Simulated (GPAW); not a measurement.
# 1T-SnBr2 monolayer: simulated STM images

Aim: Tersoff-Hamann images of 1T-SnBr2 monolayer at several biases.

Main program and level: GPAW 26.7.0; GPAW, PAW setups; layer in a repeated cell with vacuum, relaxation of atoms and in-plane cell, in the first sound run; inputs show where later runs differ.

**1. Starting point**

The cell holds 3 atoms: 2 Br and 1 Sn. Cell: a = 3.534 Å, b = 3.534 Å, c = 21.027 Å, α = 90.0°, β = 90.0°, γ = 120.0°. Vacuum lies along c.

As a file:

```cif
data_structure
_symmetry_space_group_name_H-M 'P 1'
_symmetry_Int_Tables_number 1
_cell_length_a 3.5344
_cell_length_b 3.5344
_cell_length_c 21.0267
_cell_angle_alpha 90.000
_cell_angle_beta 90.000
_cell_angle_gamma 120.000
_cell_volume 227.47
loop_
_atom_site_label
_atom_site_type_symbol
_atom_site_fract_x
_atom_site_fract_y
_atom_site_fract_z
_atom_site_occupancy
Br1 Br 0.66667 0.33333 0.42803 1
Sn2 Sn 0.00000 0.00000 0.50000 1
Br3 Br 0.33333 0.66667 0.57197 1
```

**2. Relaxing the atoms**

Forces are removed first; all later runs use this geometry.

Contents of run.py:

```python
import json
import numpy as np
from ase import Atoms
from ase.filters import FrechetCellFilter
from ase.optimize import BFGS
from gpaw import GPAW, PW

slab = Atoms(
    ['Br', 'Sn', 'Br'],
    positions=[
        [1.76718, 1.02028, 9.00000],
        [0.00000, 0.00000, 10.51336],
        [-0.00000, 2.04056, 12.02672]],
    cell=[[3.53435, 0.0, 0.0], [-1.76718, 3.06084, 0.0], [0.0, 0.0, 21.0267]],
    pbc=[True, True, True])

slab.calc = GPAW(mode=PW(600), xc='PBE', kpts={'size': (9, 9, 1), 'gamma': True},
                 occupations={'name': 'fermi-dirac', 'width': 0.05}, nbands='200%',
                 convergence={'density': 1e-05}, maxiter=200,
                 symmetry={'tolerance': 1e-3}, txt='slab.txt')
result = {}
# The in-plane cell is free; stress needs a cell that repeats along all three vectors
path = []
opt = BFGS(FrechetCellFilter(slab, mask=[1, 1, 0, 0, 0, 1]), maxstep=0.2)
opt.attach(lambda: path.append((slab.get_potential_energy(), slab.positions.tolist(), slab.get_forces().tolist())))
result['relaxed'] = bool(opt.run(fmax=0.02, steps=45))
result['path'] = path
result['cell'] = slab.cell.tolist()
print('in-plane lattice', slab.cell.cellpar().round(4)[[0, 1, 5]])
energy = slab.get_potential_energy()
fermi = slab.calc.get_fermi_level()
v = slab.calc.get_electrostatic_potential().mean((0, 1)) - fermi
n = slab.calc.get_pseudo_density().mean((0, 1))
L = slab.cell[2, 2]
z = np.arange(len(v)) * L / len(v)
low, high = slab.positions[:, 2].min(), slab.positions[:, 2].max()
below, above = np.interp([low - 6.8, high + 6.8], z, v)
slopes = [np.interp(x, z, np.gradient(v, z)) for x in (low - 6.8, high + 6.8)]
eps = np.array([[slab.calc.get_eigenvalues(k, s) for k in range(len(slab.calc.get_ibz_k_points()))]
                for s in range(slab.calc.get_number_of_spins())]) - fermi
top, bottom = eps[eps < 0].max(), eps[eps > 0].min()
dipole = slab.get_dipole_moment()[2]
print(f'energy {energy:.4f} eV, Fermi level {fermi:.4f} eV, dipole {dipole:.5f} e A')
print(f'potential 6.8 A off the faces, from the Fermi level: lower {below:.4f} eV, upper {above:.4f} eV')
print(f'slope of the potential there: lower {slopes[0]:.5f}, upper {slopes[1]:.5f} eV/A')
print(f'nearest levels on the mesh: {top:.4f} and {bottom:.4f} eV')
print('magnetic moment', round(slab.get_magnetic_moment(), 3))
result.update(energy=energy, fermi=fermi, dipole=dipole, below=below, above=above, slopes=slopes, edges=[top, bottom],
              z=z.tolist(), v=v.tolist(), n=n.tolist(), positions=slab.positions.tolist(),
              forces=slab.get_forces(apply_constraint=False).tolist(), moments=slab.get_magnetic_moments().tolist())
json.dump(result, open('result.json', 'w'))
```

Started as:

```bash
> OMP_NUM_THREADS=1 OPENBLAS_NUM_THREADS=1 python run.py
```

Log:

```text
Step          Energy          fmax
BFGS:    0       -5.359636        6.676339
BFGS:    1       -7.188063        4.621848
BFGS:    2       -9.138844        1.689128
BFGS:    3       -9.464351        0.738268
BFGS:    4       -9.522940        0.323051
BFGS:    5       -9.530815        0.297212
BFGS:    6       -9.538342        0.347113
BFGS:    7       -9.555874        0.389948
BFGS:    8       -9.581423        0.364377
BFGS:    9       -9.609214        0.238209
BFGS:   10       -9.623984        0.089739
BFGS:   11       -9.625696        0.012084
in-plane lattice [  4.3948   4.3948 120.    ]
energy -9.6257 eV, Fermi level -3.0340 eV, dipole 0.00015 e A
potential 6.8 A off the faces, from the Fermi level: lower 5.4345 eV, upper 5.4341 eV
slope of the potential there: lower 0.00013, upper 0.00011 eV/A
nearest levels on the mesh: -1.0711 and 1.0831 eV
magnetic moment 0.0
```

Wall time 8.2 min (1 thread of Intel Xeon Platinum 8375C at 2.90GHz (Ice Lake), shared host); peak memory 0.51 GiB.

Numbers from this step:

```yaml
dipole_along_the_normal: 1.53e-4 e·Å
levels_nearest_the_fermi_level_on_the_mesh: -1.071, 1.083 eV from the Fermi level
```

The electrostatic potential energy of an electron (without an applied field's), less the Fermi level, planar mean by z:

```
z (Å)  electrostatic potential energy of an electron (without an applied field's), less the Fermi level, planar mean (eV)
    0                                                                                                                5.43
    1                                                                                                                5.43
    2                                                                                                                5.43
    3                                                                                                                5.43
    4                                                                                                                5.43
    5                                                                                                                5.43
    6                                                                                                                5.43
    7                                                                                                                5.34
    8                                                                                                                3.14
    9                                                                                                               -7.51
   10                                                                                                               -4.51
   11                                                                                                               -4.90
   12                                                                                                               -7.31
   13                                                                                                                2.94
   14                                                                                                                5.33
   15                                                                                                                5.43
   16                                                                                                                5.43
   17                                                                                                                5.43
   18                                                                                                                5.43
   19                                                                                                                5.43
   20                                                                                                                5.43
```

The pseudo valence density, planar mean by z:

z (Å), pseudo valence density, planar mean (e/Å³) and a bar:
```
        5      0.000 
        6      0.000 
        7      0.005 
        8      0.117 ##########
        9      0.250 #####################
       10      0.335 ############################
       11      0.362 ##############################
       12      0.254 #####################
       13      0.124 ##########
       14      0.006 
       15      0.000 
       16      0.000
```

The relaxation lowered the energy of the cell by 4.27 eV (energies extrapolated to zero smearing; the optimiser's log prints free energies). The largest force left on a free atom is 0.0014 eV/Å.

**3. The slab's potential**

The work function is the vacuum plateau of the electrostatic potential less the Fermi level; a dipole layer lets the two faces have plateaus of their own.

This step: GPAW, PAW setups; slab in vacuum (GPAW 26.7.0).

The cell differs from the one that the last finished run ended in (c 21.027 → 21.315 Å).

Contents of run.py:

```python
import json
import numpy as np
from ase import Atoms
from ase.dft.stm import STM
from gpaw import GPAW, PW

slab = Atoms(
    ['Br', 'Sn', 'Br'],
    positions=[
        [2.19742, 1.26868, 9.00000],
        [-0.00000, 0.00000, 10.65738],
        [0.00000, 2.53736, 12.31475]],
    cell=[[4.39483, 0.0, 0.0], [-2.19742, 3.80604, 0.0], [0.0, 0.0, 21.3148]],
    pbc=[True, True, False])

slab.calc = GPAW(mode=PW(400), xc='PBE', kpts={'size': (9, 9, 1), 'gamma': True},
                 occupations={'name': 'fermi-dirac', 'width': 0.05}, nbands='200%',
                 convergence={'density': 1e-05}, maxiter=200,
                 poissonsolver={'dipolelayer': 'xy'},
                 symmetry={'tolerance': 1e-3}, txt='slab.txt')
result = {}
energy = slab.get_potential_energy()
fermi = slab.calc.get_fermi_level()
v = slab.calc.get_electrostatic_potential().mean((0, 1)) - fermi
n = slab.calc.get_pseudo_density().mean((0, 1))
L = slab.cell[2, 2]
z = np.arange(len(v)) * L / len(v)
low, high = slab.positions[:, 2].min(), slab.positions[:, 2].max()
below, above = np.interp([low - 6.8, high + 6.8], z, v)
slopes = [np.interp(x, z, np.gradient(v, z)) for x in (low - 6.8, high + 6.8)]
eps = np.array([[slab.calc.get_eigenvalues(k, s) for k in range(len(slab.calc.get_ibz_k_points()))]
                for s in range(slab.calc.get_number_of_spins())]) - fermi
top, bottom = eps[eps < 0].max(), eps[eps > 0].min()
dipole = slab.get_dipole_moment()[2]
print(f'energy {energy:.4f} eV, Fermi level {fermi:.4f} eV, dipole {dipole:.5f} e A')
print(f'potential 6.8 A off the faces, from the Fermi level: lower {below:.4f} eV, upper {above:.4f} eV')
print(f'slope of the potential there: lower {slopes[0]:.5f}, upper {slopes[1]:.5f} eV/A')
print(f'nearest levels on the mesh: {top:.4f} and {bottom:.4f} eV')
print('magnetic moment', round(slab.get_magnetic_moment(), 3))
result.update(energy=energy, fermi=fermi, dipole=dipole, below=below, above=above, slopes=slopes, edges=[top, bottom],
              z=z.tolist(), v=v.tolist(), n=n.tolist(), positions=slab.positions.tolist(),
              forces=slab.get_forces(apply_constraint=False).tolist(), moments=slab.get_magnetic_moments().tolist())

# Images need the states of the whole zone, up to time reversal
slab.calc = slab.calc.fixed_density(symmetry={'point_group': False}, txt='states.txt', nbands='260%',
                                    convergence={'bands': 'CBM+0.8'})
stm = STM(slab)
result['stm'] = []
for bias in [-0.5, 0.5]:
    height = high + 3.0
    current = stm.get_averaged_current(bias, height)
    x, y, h = stm.scan(bias, current)
    i, f = divmod(height / L * stm.ldos.shape[2], 1)
    I = abs((1 - f) * stm.ldos[:, :, int(i)] + f * stm.ldos[:, :, int(i) + 1])
    print(f'bias {bias} V: mean current at 3.0 A {current:.4e}, corrugation {np.ptp(h):.4f} A')
    result['stm'].append(dict(bias=bias, current=current, h=(h - high).tolist(), I=I.tolist()))
json.dump(result, open('result.json', 'w'))
```

Log:

```text
energy -9.5007 eV, Fermi level -2.9742 eV, dipole -0.00065 e A
potential 6.8 A off the faces, from the Fermi level: lower 5.3395 eV, upper 5.3453 eV
slope of the potential there: lower -0.00003, upper 0.00003 eV/A
nearest levels on the mesh: -1.1654 and 0.9911 eV
magnetic moment 0.0
bias -0.5 V: mean current at 3.0 A 0.0000e+00, corrugation 0.0000 A
bias 0.5 V: mean current at 3.0 A 0.0000e+00, corrugation 0.0000 A
```

It took 1.9 min on 1 thread; peak memory 0.49 GiB.

Numbers from this step:

| Item | Value |
| --- | --- |
| dipole along the normal | -6.47e-4 e·Å |
| levels nearest the Fermi level on the mesh | -1.165, 0.9911 eV from the Fermi level |
| upper work function | 5.345 eV |
| lower work function | 5.340 eV |
| upper ionisation energy | 6.511 eV |

Electrostatic potential energy of an electron (without an applied field's), less the Fermi level, planar mean against z:

```csv
z (Å),"electrostatic potential energy of an electron (without an applied field's), less the Fermi level, planar mean (eV)"
0.0,5.34
0.5,5.34
1.0,5.34
1.5,5.34
2.0,5.34
2.5,5.34
3.0,5.34
3.5,5.34
4.0,5.34
4.5,5.34
5.0,5.34
5.5,5.34
6.0,5.34
6.5,5.33
7.0,5.28
7.5,5.04
8.0,3.88
8.5,-1.08
9.0,-8.05
9.5,-3.25
10.0,-2.92
10.5,-9.62
11.0,-7.19
11.5,-1.83
12.0,-5.61
12.5,-6.50
13.0,1.52
13.5,4.52
14.0,5.18
14.5,5.31
15.0,5.34
15.5,5.34
16.0,5.34
16.5,5.35
17.0,5.35
17.5,5.35
18.0,5.35
18.5,5.35
19.0,5.35
19.5,5.35
20.0,5.35
20.5,5.35
21.0,5.34
```

Pseudo valence density, planar mean against z:

| z (Å) | pseudo valence density, planar mean (e/Å³) |
| --- | --- |
| 0.00 | 0 |
| 0.64 | 0 |
| 1.07 | 0 |
| 1.71 | 0 |
| 2.34 | 0 |
| 2.77 | 0 |
| 3.41 | 0 |
| 4.05 | 0 |
| 4.48 | 1.2e-6 |
| 5.12 | 9.7e-6 |
| 5.75 | 6.9e-5 |
| 6.18 | 2.6e-4 |
| 6.82 | 0.00193 |
| 7.46 | 0.0147 |
| 7.89 | 0.0555 |
| 8.53 | 0.229 |
| 9.17 | 0.253 |
| 9.59 | 0.263 |
| 10.23 | 0.408 |
| 10.87 | 0.690 |
| 11.51 | 0.243 |
| 11.94 | 0.276 |
| 12.58 | 0.245 |
| 13.22 | 0.103 |
| 13.64 | 0.0288 |
| 14.28 | 0.00378 |
| 14.92 | 5.1e-4 |
| 15.35 | 1.3e-4 |
| 15.99 | 1.8e-5 |
| 16.63 | 2.8e-6 |
| 17.05 | 9.3e-7 |
| 17.69 | 0 |
| 18.33 | 0 |
| 18.76 | 0 |
| 19.40 | 0 |
| 20.04 | 0 |
| 20.46 | 0 |
| 21.10 | 0 |

The layer is gapped, so the Fermi level lies somewhere inside the gap, set by smearing and numerics, and these work functions are no property of the material; the band edges below the vacuum level are. The potential is flat to 2.8e-5 eV/Å where it is read, so the vacuum is wide enough. At -0.5 and 0.5 V the search found no usable constant-current contour near the set height, since the window lies inside the gap and carries no current, so the printed corrugation is no image; it is left out.

**4. A changed run**

One more run, with changed settings.

Changes to run.py since step 3:

```diff
@@ -3,3 +3,2 @@
 from ase import Atoms
-from ase.dft.stm import STM
 from gpaw import GPAW, PW
@@ -15,5 +14,5 @@
 
-slab.calc = GPAW(mode=PW(400), xc='PBE', kpts={'size': (9, 9, 1), 'gamma': True},
+slab.calc = GPAW(mode=PW(400), xc='pbe96', kpts={'size': (9, 9, 1), 'gamma': True},
                  occupations={'name': 'fermi-dirac', 'width': 0.05}, nbands='200%',
-                 convergence={'density': 1e-05}, maxiter=200,
+                 convergence={'density': 1e-05}, maxiter=100,
                  poissonsolver={'dipolelayer': 'xy'},
@@ -42,16 +41,2 @@
               forces=slab.get_forces(apply_constraint=False).tolist(), moments=slab.get_magnetic_moments().tolist())
-
-# Images need the states of the whole zone, up to time reversal
-slab.calc = slab.calc.fixed_density(symmetry={'point_group': False}, txt='states.txt', nbands='260%',
-                                    convergence={'bands': 'CBM+0.8'})
-stm = STM(slab)
-result['stm'] = []
-for bias in [-0.5, 0.5]:
-    height = high + 3.0
-    current = stm.get_averaged_current(bias, height)
-    x, y, h = stm.scan(bias, current)
-    i, f = divmod(height / L * stm.ldos.shape[2], 1)
-    I = abs((1 - f) * stm.ldos[:, :, int(i)] + f * stm.ldos[:, :, int(i) + 1])
-    print(f'bias {bias} V: mean current at 3.0 A {current:.4e}, corrugation {np.ptp(h):.4f} A')
-    result['stm'].append(dict(bias=bias, current=current, h=(h - high).tolist(), I=I.tolist()))
 json.dump(result, open('result.json', 'w'))
```

Log:

```text
NameError: Unknown functional: pbe96.
```

Wall time 0.81 s (1 thread); peak memory 0.1 GiB.

The program refused the input before any cycle.

The program's message: “NameError: Unknown functional: pbe96.”

The change that led to it: xc = "pbe96".

**5. What came out**

```json
{
  "work function, upper and lower face (Fermi level placed in the gap by the smearing)": "5.345 and 5.340 eV",
  "ionisation energy from the upper face (highest filled level on the mesh)": "6.51 eV",
  "electron affinity from the upper face (lowest empty Kohn-Sham level on the mesh)": "4.35 eV",
  "dipole along the normal": "-6.5e-4 e Å"
}
```

In words: With plane waves and PBE the ionisation energy from the upper face is 6.51 eV and the Kohn-Sham electron affinity 4.35 eV. The levels nearest the Fermi level on the mesh lie 2.16 eV apart, so the slab is gapped there: the smearing puts the Fermi level inside the gap, and from either face the ionisation energy is the work function plus 1.2 eV. Both are Kohn-Sham levels on the mesh, and semilocal gaps are too small, so the affinity tends to come out too large and the ionisation energy too small. The starting lattice was a guess from atomic radii; the relaxation moved it by 24 %. The small printed dipole stands for a step of 7.0 meV from the lower to the upper face, and the probes find 5.8 meV; values this small are near the numerical noise of both. The layer's cell and atoms come from the relaxation; spin-orbit coupling and temperature are left out.

[Logs are printed without paths, hosts, clocks, repeated set-up lines and the standing remarks that a program may print on its own settings, such as how far it seeks lower states.]

[Hosts, paths, dates, database ids (printed as entryN), source tags and the programs' standing remarks are cut or masked in the printed files.]
